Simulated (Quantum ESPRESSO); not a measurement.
# 1T-CaBr2, 1 layer: solver and mixing choices, part 2 of 3

Wanted: time, iterations and memory of 1T-CaBr2, 1 layer by eigensolver and mixing.

Quantum ESPRESSO 7.5; plane-wave DFT, PBE, GBRV ultrasoft pseudopotentials.

So far. Step 2 (SCF with pw.x: david, local-TF mixing, beta 0.4 …): Inside the slab this potential holds the local part of the pseudopotentials, which can be repulsive at the nuclei; only its value in the vacuum has a meaning of its own. Step 3 (SCF with pw.x: david, plain mixing, beta 0.4, history 8): Counted from each run's own zero (the valence top), the vacuum level differs from the first run's by -0 meV.

### Step 4. Ground state: david, plain mixing, beta 0.7, history 8

c2.in reads:

```
&control
  prefix = 'c2'
  outdir = './out'
  pseudo_dir = './pseudo'
  calculation = 'scf'
  tprnfor = .true.
/
&system
  ibrav = 0
  nat = 3
  ntyp = 2
  ecutwfc = 40
  ecutrho = 200
  occupations = 'smearing'
  smearing = 'fd'
  degauss = 0.004
  assume_isolated = 'esm'
  esm_bc = 'bc1'
/
&electrons
  conv_thr = 1e-07
  mixing_beta = 0.7
  electron_maxstep = 80
  mixing_mode = 'plain'
  diagonalization = 'david'
  mixing_ndim = 8
/
ATOMIC_SPECIES
  Br  79.9040  br_pbe_v1.4.uspp.F.UPF
  Ca  40.0780  ca_pbe_v1.uspp.F.UPF
CELL_PARAMETERS angstrom
  4.27000000000000 0.00000000000000 0.00000000000000
  -2.13500000000000 3.69792847415955 0.00000000000000
  0.00000000000000 0.00000000000000 20.02392504316272
ATOMIC_POSITIONS crystal
  Br  0.666666666667 0.333333333333 -0.075507799711
  Ca  0.000000000000 0.000000000000 0.000000000000
  Br  0.333333333333 0.666666666667 0.075507799711
K_POINTS automatic
  6 6 1 0 0 0
```

Run with:

```sh
OMP_NUM_THREADS=1 mpirun -n 4 pw.x -nk 2 -in c2.in > c2.out
```

What it wrote:

```text
[banner, memory and clock lines left out]
Program PWSCF v.7.5 starts
[...]
Message from routine setup:
[...]
number of electrons       =        24.00
     number of Kohn-Sham states=           16
     kinetic-energy cutoff     =      40.0000  Ry
     charge density cutoff     =     200.0000  Ry
[...]
number of k points=     7  Fermi-Dirac smearing, width (Ry)=  0.0040
[...]
Dense  grid:   101775 G-vectors     FFT dimensions: (  40,  40, 180)
[...]
negative rho (up, down):  2.152E-04 0.000E+00
     Starting wfcs are   18 randomized atomic wfcs
[...]
negative rho (up, down):  2.882E-07 0.000E+00
[...]
estimated scf accuracy    <       0.04757536 Ry
[...]
negative rho (up, down):  1.475E-06 0.000E+00
[...]
estimated scf accuracy    <       0.00223415 Ry
[...]
negative rho (up, down):  1.703E-05 0.000E+00
[...]
estimated scf accuracy    <       0.00144089 Ry
[...]
negative rho (up, down):  4.407E-05 0.000E+00
[...]
estimated scf accuracy    <       0.00015284 Ry
[...]
negative rho (up, down):  4.484E-05 0.000E+00
[...]
estimated scf accuracy    <       0.00020404 Ry
[...]
negative rho (up, down):  4.889E-05 0.000E+00
[...]
estimated scf accuracy    <       0.00000965 Ry
[...]
negative rho (up, down):  5.043E-05 0.000E+00
[...]
estimated scf accuracy    <       0.00000061 Ry
[...]
negative rho (up, down):  5.035E-05 0.000E+00
[...]
estimated scf accuracy    <       0.00000043 Ry
[...]
negative rho (up, down):  5.038E-05 0.000E+00
[...]
the Fermi energy is    -5.5141 ev
!    total energy              =    -169.07397891 Ry
     estimated scf accuracy    <       0.00000004 Ry
     smearing contrib. (-TS)   =       0.00000000 Ry
     internal energy E=F+TS    =    -169.07397891 Ry
[...]
one-electron contribution =     317.37271722 Ry
     hartree contribution      =    -160.08456843 Ry
     xc contribution           =     -64.28773046 Ry
     ewald contribution        =    -262.07439724 Ry
     convergence has been achieved in   9 iterations
     negative rho (up, down):  5.038E-05 0.000E+00
[...]
Total force =     0.012017     Total SCF correction =     0.000231
[...]
```

Elapsed: 18 s, on 4 MPI ranks of Intel Xeon Platinum 8259CL at 2.50GHz (Skylake/Cascade Lake), shared host; peak memory 0.61 GiB.

This step gave:

```
Fermi energy                                                   : -5.514 eV
conduction bottom, on the run's zero                           : -2.483 eV
vacuum line at the lower end of the cell, over the valence top : 7.552 eV
```

The program's own clock; routines nest. Time by routine:

| routine | wall time (s) | calls |
| --- | --- | --- |
| PWSCF | 17.44 | 1 |
| electrons | 15.11 | 1 |
| c_bands | 8.66 | 10 |
| cegterg | 7.66 | 40 |
| h_psi | 6.45 | 356 |
| vloc_psi | 5.77 | 356 |
| fftw | 5.69 | 6180 |
| sum_band | 3.62 | 10 |
| newd | 2.32 | 10 |
| init_run | 1.68 | 1 |
| v_of_rho | 0.68 | 10 |
| hinit0 | 0.66 | 1 |
| fft | 0.52 | 140 |
| potinit | 0.5 | 1 |

Counted from each run's own zero (the valence top), the vacuum level differs from the first run's by -1 meV.

### Step 5. SCF with pw.x: david, TF mixing, beta 0.4, history 8

c3.in, as its differences from the input of step 4:

```diff
@@ -1,3 +1,3 @@
 &control
-  prefix = 'c2'
+  prefix = 'c3'
   outdir = './out'
@@ -21,5 +21,5 @@
   conv_thr = 1e-07
-  mixing_beta = 0.7
+  mixing_beta = 0.4
   electron_maxstep = 80
-  mixing_mode = 'plain'
+  mixing_mode = 'TF'
   diagonalization = 'david'
```

Run with:

```sh
OMP_NUM_THREADS=1 mpirun -n 4 pw.x -nk 2 -in c3.in > c3.out
```

What it wrote:

```text
[banner, memory and clock lines left out]
Program PWSCF v.7.5 starts
[...]
Message from routine setup:
[...]
number of electrons       =        24.00
     number of Kohn-Sham states=           16
     kinetic-energy cutoff     =      40.0000  Ry
     charge density cutoff     =     200.0000  Ry
[...]
number of k points=     7  Fermi-Dirac smearing, width (Ry)=  0.0040
[...]
Dense  grid:   101775 G-vectors     FFT dimensions: (  40,  40, 180)
[...]
negative rho (up, down):  2.152E-04 0.000E+00
     Starting wfcs are   18 randomized atomic wfcs
[...]
negative rho (up, down):  6.657E-05 0.000E+00
[...]
estimated scf accuracy    <       0.04757536 Ry
[...]
negative rho (up, down):  8.653E-05 0.000E+00
[...]
estimated scf accuracy    <       0.02681661 Ry
[...]
negative rho (up, down):  1.541E-05 0.000E+00
[...]
estimated scf accuracy    <       0.00693892 Ry
[...]
negative rho (up, down):  6.769E-07 0.000E+00
[...]
estimated scf accuracy    <       0.00439578 Ry
[...]
negative rho (up, down):  4.810E-08 0.000E+00
[...]
estimated scf accuracy    <       0.01354379 Ry
[...]
estimated scf accuracy    <       0.00560504 Ry
[...]
estimated scf accuracy    <       0.00068397 Ry
[...]
estimated scf accuracy    <       0.00042056 Ry
[...]
negative rho (up, down):  1.441E-07 0.000E+00
[...]
estimated scf accuracy    <       0.00538288 Ry
[...]
negative rho (up, down):  4.778E-04 0.000E+00
[...]
estimated scf accuracy    <       0.00971256 Ry
[...]
negative rho (up, down):  3.939E-04 0.000E+00
[...]
estimated scf accuracy    <       0.00048833 Ry
[...]
negative rho (up, down):  1.967E-03 0.000E+00
[...]
estimated scf accuracy    <       0.00017695 Ry
[...]
negative rho (up, down):  3.790E-03 0.000E+00
[...]
estimated scf accuracy    <       0.00026799 Ry
[...]
negative rho (up, down):  3.687E-03 0.000E+00
[...]
estimated scf accuracy    <       0.00009465 Ry
[...]
negative rho (up, down):  6.080E-03 0.000E+00
[...]
estimated scf accuracy    <       0.00010221 Ry
[...]
negative rho (up, down):  7.129E-03 0.000E+00
[...]
estimated scf accuracy    <       0.00016933 Ry
[...]
negative rho (up, down):  6.007E-03 0.000E+00
[...]
estimated scf accuracy    <       0.00005176 Ry
[...]
negative rho (up, down):  4.731E-03 0.000E+00
[...]
estimated scf accuracy    <       0.00011254 Ry
[...]
negative rho (up, down):  4.555E-03 0.000E+00
[...]
estimated scf accuracy    <       0.00015156 Ry
[...]
negative rho (up, down):  2.719E-03 0.000E+00
[...]
estimated scf accuracy    <       0.00001829 Ry
[...]
negative rho (up, down):  1.519E-03 0.000E+00
[...]
estimated scf accuracy    <       0.00006428 Ry
[...]
negative rho (up, down):  1.002E-03 0.000E+00
[...]
estimated scf accuracy    <       0.00000660 Ry
[...]
negative rho (up, down):  5.387E-04 0.000E+00
[...]
estimated scf accuracy    <       0.00000053 Ry
[...]
negative rho (up, down):  4.382E-04 0.000E+00
[...]
estimated scf accuracy    <       0.00000047 Ry
[...]
negative rho (up, down):  1.620E-04 0.000E+00
[...]
estimated scf accuracy    <       0.00000032 Ry
[...]
negative rho (up, down):  7.436E-05 0.000E+00
[...]
estimated scf accuracy    <       0.00000014 Ry
[...]
negative rho (up, down):  5.028E-05 0.000E+00
[...]
the Fermi energy is    -5.5169 ev
!    total energy              =    -169.07397894 Ry
     estimated scf accuracy    <       0.00000002 Ry
     smearing contrib. (-TS)   =       0.00000000 Ry
     internal energy E=F+TS    =    -169.07397894 Ry
[...]
one-electron contribution =     317.37551871 Ry
     hartree contribution      =    -160.08735205 Ry
     xc contribution           =     -64.28774836 Ry
     ewald contribution        =    -262.07439724 Ry
     convergence has been achieved in  27 iterations
     negative rho (up, down):  5.028E-05 0.000E+00
[...]
Total force =     0.012252     Total SCF correction =     0.000205
[...]
```

It took 40 s on 4 MPI ranks; peak memory 0.62 GiB.

This step gave:

| Property | Result |
| --- | --- |
| Fermi energy | -5.517 eV |
| valence top, on the run's zero | -7.555 eV |
| conduction bottom, on the run's zero | -2.485 eV |
| gap by band count | 5.070 eV |
| vacuum line at the lower end of the cell, over the valence top | 7.555 eV |
| vacuum line at the upper end of the cell, over the valence top | 7.555 eV |

The program's own clock; routines nest. Time by routine:

| routine | wall time (s) | calls |
| --- | --- | --- |
| PWSCF | 39.56 | 1 |
| electrons | 37.27 | 1 |
| c_bands | 18.59 | 28 |
| cegterg | 16.49 | 112 |
| h_psi | 13.84 | 769 |
| fftw | 12.59 | 13924 |
| vloc_psi | 12.37 | 769 |
| sum_band | 10.08 | 28 |
| newd | 6.4 | 28 |
| v_of_rho | 1.93 | 28 |
| init_run | 1.63 | 1 |
| fft | 1.02 | 374 |
| calbec | 1 | 897 |
| h_psi:calbec | 0.8 | 769 |

Counted from each run's own zero (the valence top), the vacuum level differs from the first run's by +2 meV.

### Step 6. Ground state: david, local-TF mixing, beta 0.7, history 8

c4.in, as its differences from the input of step 5:

```diff
@@ -1,3 +1,3 @@
 &control
-  prefix = 'c3'
+  prefix = 'c4'
   outdir = './out'
@@ -21,5 +21,5 @@
   conv_thr = 1e-07
-  mixing_beta = 0.4
+  mixing_beta = 0.7
   electron_maxstep = 80
-  mixing_mode = 'TF'
+  mixing_mode = 'local-TF'
   diagonalization = 'david'
```

Run with:

```sh
OMP_NUM_THREADS=1 mpirun -n 4 pw.x -nk 2 -in c4.in > c4.out
```

What it wrote:

```text
[banner, memory and clock lines left out]
Program PWSCF v.7.5 starts
[...]
Message from routine setup:
[...]
number of electrons       =        24.00
     number of Kohn-Sham states=           16
     kinetic-energy cutoff     =      40.0000  Ry
     charge density cutoff     =     200.0000  Ry
[...]
number of k points=     7  Fermi-Dirac smearing, width (Ry)=  0.0040
[...]
Dense  grid:   101775 G-vectors     FFT dimensions: (  40,  40, 180)
[...]
negative rho (up, down):  2.152E-04 0.000E+00
     Starting wfcs are   18 randomized atomic wfcs
[...]
estimated scf accuracy    <       0.04757536 Ry
[...]
estimated scf accuracy    <       0.01977298 Ry
[...]
estimated scf accuracy    <       0.00453106 Ry
[...]
estimated scf accuracy    <       0.00286218 Ry
[...]
estimated scf accuracy    <       0.00383562 Ry
[...]
estimated scf accuracy    <       0.00173453 Ry
[...]
estimated scf accuracy    <       0.00034513 Ry
[...]
negative rho (up, down):  3.250E-05 0.000E+00
[...]
estimated scf accuracy    <       0.00024886 Ry
[...]
negative rho (up, down):  1.150E-04 0.000E+00
[...]
estimated scf accuracy    <       0.00049460 Ry
[...]
negative rho (up, down):  5.881E-05 0.000E+00
[...]
estimated scf accuracy    <       0.00014830 Ry
[...]
negative rho (up, down):  8.957E-05 0.000E+00
[...]
estimated scf accuracy    <       0.00041348 Ry
[...]
negative rho (up, down):  4.721E-05 0.000E+00
[...]
estimated scf accuracy    <       0.00014276 Ry
[...]
negative rho (up, down):  3.656E-05 0.000E+00
[...]
estimated scf accuracy    <       0.00002027 Ry
[...]
negative rho (up, down):  3.723E-05 0.000E+00
[...]
estimated scf accuracy    <       0.00004631 Ry
[...]
negative rho (up, down):  4.126E-05 0.000E+00
[...]
estimated scf accuracy    <       0.00000021 Ry
[...]
negative rho (up, down):  5.414E-05 0.000E+00
[...]
estimated scf accuracy    <       0.00000451 Ry
[...]
negative rho (up, down):  4.960E-05 0.000E+00
[...]
estimated scf accuracy    <       0.00000324 Ry
[...]
negative rho (up, down):  4.908E-05 0.000E+00
[...]
estimated scf accuracy    <       0.00000050 Ry
[...]
negative rho (up, down):  5.040E-05 0.000E+00
[...]
the Fermi energy is    -5.5151 ev
!    total energy              =    -169.07397893 Ry
     estimated scf accuracy    <       0.00000001 Ry
     smearing contrib. (-TS)   =       0.00000000 Ry
     internal energy E=F+TS    =    -169.07397893 Ry
[...]
one-electron contribution =     317.37214818 Ry
     hartree contribution      =    -160.08386466 Ry
     xc contribution           =     -64.28786521 Ry
     ewald contribution        =    -262.07439724 Ry
     convergence has been achieved in  19 iterations
     negative rho (up, down):  5.040E-05 0.000E+00
[...]
Total force =     0.012034     Total SCF correction =     0.000325
[...]
```

Elapsed: 36 s, on 4 MPI ranks; peak memory 0.6 GiB; 2.4 min of CPU time.

Read from the output:

- Fermi energy: -5.515 eV
- valence top, on the run's zero: -7.553 eV
- conduction bottom, on the run's zero: -2.483 eV
- vacuum line at the lower end of the cell, over the valence top: 7.553 eV
- vacuum line at the upper end of the cell, over the valence top: 7.553 eV

The program's own clock; routines nest. Time by routine:

| routine | wall time (s) | calls |
| --- | --- | --- |
| PWSCF | 35.26 | 1 |
| electrons | 32.95 | 1 |
| c_bands | 14.77 | 20 |
| cegterg | 13.07 | 80 |
| h_psi | 10.92 | 629 |
| vloc_psi | 9.76 | 629 |
| fftw | 9.76 | 10774 |
| sum_band | 7.14 | 20 |
| mix_rho | 5.22 | 20 |
| newd | 4.65 | 20 |
| ffts | 2.83 | 1866 |
| init_run | 1.62 | 1 |
| v_of_rho | 1.3 | 20 |
| fft | 0.82 | 270 |

Counted from each run's own zero (the valence top), the vacuum level differs from the first run's by +0 meV.

### Step 7. SCF with pw.x: david, local-TF mixing, beta 0.2, history 8

c5.in, as its differences from the input of step 6:

```diff
@@ -1,3 +1,3 @@
 &control
-  prefix = 'c4'
+  prefix = 'c5'
   outdir = './out'
@@ -21,3 +21,3 @@
   conv_thr = 1e-07
-  mixing_beta = 0.7
+  mixing_beta = 0.2
   electron_maxstep = 80
```

Run with:

```sh
OMP_NUM_THREADS=1 mpirun -n 4 pw.x -nk 2 -in c5.in > c5.out
```

What it wrote:

```text
[banner, memory and clock lines left out]
Program PWSCF v.7.5 starts
[...]
Message from routine setup:
[...]
number of electrons       =        24.00
     number of Kohn-Sham states=           16
     kinetic-energy cutoff     =      40.0000  Ry
     charge density cutoff     =     200.0000  Ry
[...]
number of k points=     7  Fermi-Dirac smearing, width (Ry)=  0.0040
[...]
Dense  grid:   101775 G-vectors     FFT dimensions: (  40,  40, 180)
[...]
negative rho (up, down):  2.152E-04 0.000E+00
     Starting wfcs are   18 randomized atomic wfcs
[...]
negative rho (up, down):  9.317E-06 0.000E+00
[...]
estimated scf accuracy    <       0.04757536 Ry
[...]
estimated scf accuracy    <       0.03839224 Ry
[...]
estimated scf accuracy    <       0.00393709 Ry
[...]
estimated scf accuracy    <       0.00367910 Ry
[...]
estimated scf accuracy    <       0.00446797 Ry
[...]
estimated scf accuracy    <       0.00151959 Ry
[...]
estimated scf accuracy    <       0.00114212 Ry
[...]
negative rho (up, down):  4.389E-05 0.000E+00
[...]
estimated scf accuracy    <       0.00048170 Ry
[...]
negative rho (up, down):  1.272E-03 0.000E+00
[...]
estimated scf accuracy    <       0.00048365 Ry
[...]
negative rho (up, down):  1.384E-03 0.000E+00
[...]
estimated scf accuracy    <       0.00023558 Ry
[...]
negative rho (up, down):  4.309E-04 0.000E+00
[...]
estimated scf accuracy    <       0.00035753 Ry
[...]
negative rho (up, down):  2.972E-04 0.000E+00
[...]
estimated scf accuracy    <       0.00034998 Ry
[...]
negative rho (up, down):  6.590E-06 0.000E+00
[...]
estimated scf accuracy    <       0.00012115 Ry
[...]
negative rho (up, down):  6.745E-07 0.000E+00
[...]
estimated scf accuracy    <       0.00002117 Ry
[...]
negative rho (up, down):  1.057E-05 0.000E+00
[...]
estimated scf accuracy    <       0.00002897 Ry
[...]
negative rho (up, down):  7.009E-05 0.000E+00
[...]
estimated scf accuracy    <       0.00001366 Ry
[...]
negative rho (up, down):  7.328E-05 0.000E+00
[...]
estimated scf accuracy    <       0.00000617 Ry
[...]
negative rho (up, down):  7.866E-05 0.000E+00
[...]
estimated scf accuracy    <       0.00000285 Ry
[...]
negative rho (up, down):  9.042E-05 0.000E+00
[...]
estimated scf accuracy    <       0.00000227 Ry
[...]
negative rho (up, down):  6.932E-05 0.000E+00
[...]
estimated scf accuracy    <       0.00000065 Ry
[...]
negative rho (up, down):  3.976E-05 0.000E+00
[...]
estimated scf accuracy    <       0.00000030 Ry
[...]
negative rho (up, down):  1.043E-05 0.000E+00
[...]
estimated scf accuracy    <       0.00000023 Ry
[...]
negative rho (up, down):  5.041E-05 0.000E+00
[...]
the Fermi energy is    -5.5187 ev
!    total energy              =    -169.07397893 Ry
     estimated scf accuracy    <       0.00000006 Ry
     smearing contrib. (-TS)   =       0.00000000 Ry
     internal energy E=F+TS    =    -169.07397893 Ry
[...]
one-electron contribution =     317.37550935 Ry
     hartree contribution      =    -160.08726816 Ry
     xc contribution           =     -64.28782288 Ry
     ewald contribution        =    -262.07439724 Ry
     convergence has been achieved in  23 iterations
     negative rho (up, down):  5.041E-05 0.000E+00
[...]
Total force =     0.012506     Total SCF correction =     0.000051
[...]
```

It took 39 s on 4 MPI ranks; peak memory 0.58 GiB.

Numbers from this step:

* Fermi energy: -5.519 eV
* valence top, on the run's zero: -7.557 eV
* conduction bottom, on the run's zero: -2.487 eV
* gap by band count: 5.069 eV
* vacuum line at the lower end of the cell, over the valence top: 7.557 eV
* vacuum line at the upper end of the cell, over the valence top: 7.557 eV

The program's own clock; routines nest. Time by routine:

| routine | wall time (s) | calls |
| --- | --- | --- |
| PWSCF | 38.1 | 1 |
| electrons | 35.84 | 1 |
| c_bands | 13.58 | 24 |
| cegterg | 11.6 | 96 |
| h_psi | 9.89 | 535 |
| fftw | 9.12 | 10168 |
| vloc_psi | 8.85 | 535 |
| sum_band | 8.37 | 24 |
| mix_rho | 6.79 | 24 |
| newd | 5.59 | 24 |
| ffts | 3.55 | 2388 |
| init_run | 1.63 | 1 |
| v_of_rho | 1.59 | 24 |
| fft | 0.92 | 322 |

Counted from each run's own zero (the valence top), the vacuum level differs from the first run's by +4 meV.

(Continued in part 3 of 3.)

[Logs are printed without paths, hosts, clocks, repeated set-up lines and the standing remarks that a program may print on its own settings, such as how far it seeks lower states.]

[Hosts, paths, dates, database ids (printed as entryN), source tags and the programs' standing remarks are cut or masked in the printed files.]

[Maps of the electrostatic potential energy from the unnamed code leave out the sawtooth potential of an applied field or a dipole correction, so their vacuum need not be flat; planar profiles and work functions include it.]
